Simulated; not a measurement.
# Residual resistivity of an alloy: Ru(0001) with 2 layers of random Ru-Al, 2x2, part 2 of 2

Aim: the residual resistivity of a random alloy, from Ru(0001) with 2 layers of random Ru-Al, 2x2 and longer regions.

unnamed code; plane-wave DFT, PBE, PAW files; ballistic transport by layer matching (Landauer), zero bias; PAW set soft_1.

So far. Step 3 (With 6 alloy layers): Over the solved energies the transmission per spin lies between 0.640 and 0.695, out of 5.43 channels of the lead on average (up to 5.88).

### 4. With 10 alloy layers

In 10 layers a share of 0.75 of the sites is given to Al at random. A fresh draw is used; the growth of the resistance with length is what counts.

System of this step: Ru(0001) with 10 layers of random Ru-Al, 2x2. The cell holds 80 atoms: 50 Ru and 30 Al. Its edges and angles: a = 5.412 Å, b = 5.412 Å, c = 42.819 Å, α = 90.0°, β = 90.0°, γ = 120.0°. It derives from Ru. Regions: lead, 40 atoms (40 Ru); scattering region, 40 atoms (30 Al and 10 Ru). The structure is stacked along c, and the current runs across the ab planes.

Contents of input.yaml:

```yaml
crystal:
  lattice:
    - [5.4116, 0.0, 0.0]
    - [-2.7058, 4.6865830751, 0.0]
    - [0.0, 0.0, 42.819]
  atoms:
    - { symbol: Ru, position: [0.1666666667, 0.3333333333, 0.025] }
    - { symbol: Ru, position: [0.1666666667, 0.8333333333, 0.025] }
    - { symbol: Ru, position: [0.6666666667, 0.3333333333, 0.025] }
    - { symbol: Ru, position: [0.6666666667, 0.8333333333, 0.025] }
    - { symbol: Ru, position: [0.3333333333, 0.1666666667, 0.075] }
    - { symbol: Ru, position: [0.3333333333, 0.6666666667, 0.075] }
    - { symbol: Ru, position: [0.8333333333, 0.1666666667, 0.075] }
    - { symbol: Ru, position: [0.8333333333, 0.6666666667, 0.075] }
    - { symbol: Ru, position: [0.1666666667, 0.3333333333, 0.125] }
    - { symbol: Ru, position: [0.1666666667, 0.8333333333, 0.125] }
    - { symbol: Ru, position: [0.6666666667, 0.3333333333, 0.125] }
    - { symbol: Ru, position: [0.6666666667, 0.8333333333, 0.125] }
    - { symbol: Ru, position: [0.3333333333, 0.1666666667, 0.175] }
    - { symbol: Ru, position: [0.3333333333, 0.6666666667, 0.175] }
    - { symbol: Ru, position: [0.8333333333, 0.1666666667, 0.175] }
    - { symbol: Ru, position: [0.8333333333, 0.6666666667, 0.175] }
    - { symbol: Ru, position: [0.1666666667, 0.3333333333, 0.225] }
    - { symbol: Ru, position: [0.1666666667, 0.8333333333, 0.225] }
    - { symbol: Ru, position: [0.6666666667, 0.3333333333, 0.225] }
    - { symbol: Ru, position: [0.6666666667, 0.8333333333, 0.225] }
    - { symbol: Al, position: [0.3333333333, 0.1666666667, 0.275] }
    - { symbol: Al, position: [0.3333333333, 0.6666666667, 0.275] }
    - { symbol: Al, position: [0.8333333333, 0.1666666667, 0.275] }
    - { symbol: Al, position: [0.8333333333, 0.6666666667, 0.275] }
    - { symbol: Al, position: [0.1666666667, 0.3333333333, 0.325] }
    - { symbol: Al, position: [0.1666666667, 0.8333333333, 0.325] }
    - { symbol: Al, position: [0.6666666667, 0.3333333333, 0.325] }
    - { symbol: Ru, position: [0.6666666667, 0.8333333333, 0.325] }
    - { symbol: Al, position: [0.3333333333, 0.1666666667, 0.375] }
    - { symbol: Ru, position: [0.3333333333, 0.6666666667, 0.375] }
    - { symbol: Al, position: [0.8333333333, 0.1666666667, 0.375] }
    - { symbol: Al, position: [0.8333333333, 0.6666666667, 0.375] }
    - { symbol: Al, position: [0.1666666667, 0.3333333333, 0.425] }
    - { symbol: Al, position: [0.1666666667, 0.8333333333, 0.425] }
    - { symbol: Al, position: [0.6666666667, 0.3333333333, 0.425] }
    - { symbol: Al, position: [0.6666666667, 0.8333333333, 0.425] }
    - { symbol: Al, position: [0.3333333333, 0.1666666667, 0.475] }
    - { symbol: Al, position: [0.3333333333, 0.6666666667, 0.475] }
    - { symbol: Ru, position: [0.8333333333, 0.1666666667, 0.475] }
    - { symbol: Al, position: [0.8333333333, 0.6666666667, 0.475] }
    - { symbol: Al, position: [0.1666666667, 0.3333333333, 0.525] }
    - { symbol: Al, position: [0.1666666667, 0.8333333333, 0.525] }
    - { symbol: Al, position: [0.6666666667, 0.3333333333, 0.525] }
    - { symbol: Ru, position: [0.6666666667, 0.8333333333, 0.525] }
    - { symbol: Ru, position: [0.3333333333, 0.1666666667, 0.575] }
    - { symbol: Ru, position: [0.3333333333, 0.6666666667, 0.575] }
    - { symbol: Al, position: [0.8333333333, 0.1666666667, 0.575] }
    - { symbol: Al, position: [0.8333333333, 0.6666666667, 0.575] }
    - { symbol: Ru, position: [0.1666666667, 0.3333333333, 0.625] }
    - { symbol: Al, position: [0.1666666667, 0.8333333333, 0.625] }
    - { symbol: Al, position: [0.6666666667, 0.3333333333, 0.625] }
    - { symbol: Al, position: [0.6666666667, 0.8333333333, 0.625] }
    - { symbol: Al, position: [0.3333333333, 0.1666666667, 0.675] }
    - { symbol: Al, position: [0.3333333333, 0.6666666667, 0.675] }
    - { symbol: Al, position: [0.8333333333, 0.1666666667, 0.675] }
    - { symbol: Al, position: [0.8333333333, 0.6666666667, 0.675] }
    - { symbol: Ru, position: [0.1666666667, 0.3333333333, 0.725] }
    - { symbol: Ru, position: [0.1666666667, 0.8333333333, 0.725] }
    - { symbol: Ru, position: [0.6666666667, 0.3333333333, 0.725] }
    - { symbol: Al, position: [0.6666666667, 0.8333333333, 0.725] }
    - { symbol: Ru, position: [0.3333333333, 0.1666666667, 0.775] }
    - { symbol: Ru, position: [0.3333333333, 0.6666666667, 0.775] }
    - { symbol: Ru, position: [0.8333333333, 0.1666666667, 0.775] }
    - { symbol: Ru, position: [0.8333333333, 0.6666666667, 0.775] }
    - { symbol: Ru, position: [0.1666666667, 0.3333333333, 0.825] }
    - { symbol: Ru, position: [0.1666666667, 0.8333333333, 0.825] }
    - { symbol: Ru, position: [0.6666666667, 0.3333333333, 0.825] }
    - { symbol: Ru, position: [0.6666666667, 0.8333333333, 0.825] }
    - { symbol: Ru, position: [0.3333333333, 0.1666666667, 0.875] }
    - { symbol: Ru, position: [0.3333333333, 0.6666666667, 0.875] }
    - { symbol: Ru, position: [0.8333333333, 0.1666666667, 0.875] }
    - { symbol: Ru, position: [0.8333333333, 0.6666666667, 0.875] }
    - { symbol: Ru, position: [0.1666666667, 0.3333333333, 0.925] }
    - { symbol: Ru, position: [0.1666666667, 0.8333333333, 0.925] }
    - { symbol: Ru, position: [0.6666666667, 0.3333333333, 0.925] }
    - { symbol: Ru, position: [0.6666666667, 0.8333333333, 0.925] }
    - { symbol: Ru, position: [0.3333333333, 0.1666666667, 0.975] }
    - { symbol: Ru, position: [0.3333333333, 0.6666666667, 0.975] }
    - { symbol: Ru, position: [0.8333333333, 0.1666666667, 0.975] }
    - { symbol: Ru, position: [0.8333333333, 0.6666666667, 0.975] }
kpoints:
  mp_grid: { grid: [5, 5, 1] }
hamiltonian:
  xc: pbe
  pseudopotentials: { kind: paw, paw: { folder: soft_1 } }
scf:
  occupations: { method: fermi_dirac, width: 0.1 }
output:
  transmission:
    leads: [[0, 8]]
    kmesh: [10, 10]
    e_range: [-0.05, 0.05]
    de: 0.05
  write_potential: true
  write_density: true
  volumetric_format: npy
```

Started as:

```
$ dft run input.yaml --threads 4 --pin off --max-ram 15360MiB --backend cpu --events-out ev --progress --plain --runs-dir out
```

Numbers of over 12 decimals in the logs are rounded to 6 here.

Log:

```text
[...]
Crystal: 80 atoms, lattice volume = 1085.972 Å³
Basis set: ecut = 420 eV, 21185 PW (Γ)
Bands: 534, of which v1, the nominal top of the filled ones, is band 445 counted from 1 (444 counted from 0)
Symmetry: 1 space group operations
[...]
k-points: 13 of 25 (time reversal used)
[...]
SCF iter   1: F=—  HF=-310124.230891 eV  |F-HF|=—  |Δ(HF+E_count)|=         —  Δρ=1.27e-1  dr2=3.77e3  ethr=3.10e-3  ⟨swp⟩=5.8  Hψ=25209  notcnv=0
[...]
SCF iter  11: F=-310070.004763 eV  HF=-310070.004763 eV  |F-HF|=2.86e-8  |Δ(HF+E_count)|=  4.66e-10  Δρ=3.11e-7  dr2=2.88e-8  ethr=1.12e-11  ⟨swp⟩=8.1  Hψ=16928  notcnv=0
SCF 1 converged in 11 iterations: F = -310070.004763 eV  dr2 = 2.88e-8
[...]
transmission: 397 of 3952 steps passed
transmission: 792 of 3952 steps passed
[...]
transmission: 3952 of 3952 steps passed
SCF converged after 11 iterations
Free energy (F): -310070.004763 eV
[...]
Internal energy: -310068.032000 eV  (E = F + TS)
E sigma→0 (E₀):  -310069.018381 eV
Entropy (-TS):   -1.972763 eV (-24.660 meV/atom)
Fermi energy:    18.346830 eV
[...]
--- Band table (eV; the first three rows and the last of 13) ---
  k-point 0: bands = [... 441 lower, 18.6971, 18.7033, 18.7473, 18.8384, 18.9008, 18.9397, 18.9714, 18.9930, ... 85 higher]
  k-point 1: bands = [... 441 lower, 18.4102, 18.4414, 18.4695, 18.5483, 18.5978, 18.6105, 18.6305, 18.6997, ... 85 higher]
  k-point 2: bands = [... 441 lower, 18.0989, 18.1158, 18.2015, 18.2308, 18.2617, 18.2695, 18.3252, 18.3688, ... 85 higher]
  k-point 12: bands = [... 441 lower, 18.2098, 18.2435, 18.3009, 18.3323, 18.3596, 18.4056, 18.4084, 18.4281, ... 85 higher]
--- Transmission ---
  basis      : 223 plane waves across, 76 finite elements along
  points     : 52, standing for a mesh of 10 x 10
[...]
channels       : 5.280000e0 a spin
[...]
junction   : crystal 0 to crystal 0, 0.70 to 39.24 Å
    transmission   : 6.226323e-1 a spin
[...]
```

Run time: 21 min. Hardware: 4 threads of Arm Neoverse V1, shared host; peak memory 11 GiB.

Numbers from this step:

```yaml
free_energy: -310070.0048 eV
energy_at_zero_smearing: -310069.0184 eV
fermi_energy: 18.35 eV
transmission_per_spin_nearest_the_fermi_level: 0.6226
step_of_the_lead_s_potential: 37.2 meV
```

Per spin. Transmission, zone mean against energy, zero at the Fermi level:

| energy (eV) | transmission, zone mean |
| --- | --- |
| -0.0500 | 0.559 |
| 0.0000 | 0.623 |
| 0.0500 | 0.643 |

Over the solved energies the transmission per spin lies between 0.559 and 0.643, out of 5.46 channels of the lead on average (up to 5.94). The log calls the step of a lead's potential too much.

### 5. The fit

This step: plane-wave DFT, PBE, PAW files; ballistic transport by layer matching (Landauer), zero bias; residual resistivity from the slope of the area resistance, atoms on the host's lattice; PAW set soft_1.

Numbers from this step:

- resistivity: 189.3 µΩ cm
- intercept: 1.099 fΩ m²
- scatter about the fit: 0.5222 fΩ m²

Resistance, by row:

| run | length (Å) | T | channels N | RA (fΩ m²) |
| --- | --- | --- | --- | --- |
| n2 | 4.282 | 1.53 | 5.46 | 1.54 |
| n6 | 12.85 | 0.6718 | 5.427 | 4.269 |
| n10 | 21.41 | 0.6082 | 5.46 | 4.782 |

The area resistance by length of the alloy:

| length of the alloy (Å) | area resistance (fΩ m²) |
| --- | --- |
| 4.28 | 1.54 |
| 12.85 | 4.27 |
| 21.41 | 4.78 |

The area resistance goes from 1.5 to 4.8 fΩ m² between 4.3 and 21.4 Å, a slope of 189 µΩ cm.

By hand from the end points: (4.782 − 1.540) fΩ m² / (21.41 − 4.28) Å = 189 µΩ cm, since 1 fΩ m² per Å is 1000 µΩ cm.

### 6. Results

| Item | Value |
| --- | --- |
| resistivity from the slope | 189 µΩ cm |
| area resistance over 4.28 Å | 1.54 fΩ m² |
| area resistance over 12.8 Å | 4.27 fΩ m² |
| area resistance over 21.4 Å | 4.78 fΩ m² |

**Reading.** The slope gives 189 µΩ cm. The points scatter by 0.52 fΩ m² about the line, with one random draw a length in a 2x2 cell, so the slope is a rough value. Read with a model of isotropic scattering on a spherical Fermi surface and the lead's 1.7×10¹⁵ S/m², this slope means a mean free path near 2.4 Å (a rough figure, since the alloy's own channel count differs); over these lengths the model's slope is within 3 % of its bulk resistivity, though a free path of a few ångströms strains the picture. The atoms sit on the host's lattice, so scattering by size misfit is left out. With 75 % of Al, whose own structure is another, this is a hypothetical phase. A lead's potential steps by up to 37 meV from period to period, which the log calls too much, so longer leads could move the result.

[Logs are printed without paths, hosts, clocks, repeated set-up lines and the standing remarks that a program may print on its own settings, such as how far it seeks lower states.]

[Hosts, paths, dates, database ids (printed as entryN), source tags and the programs' standing remarks are cut or masked in the printed files.]
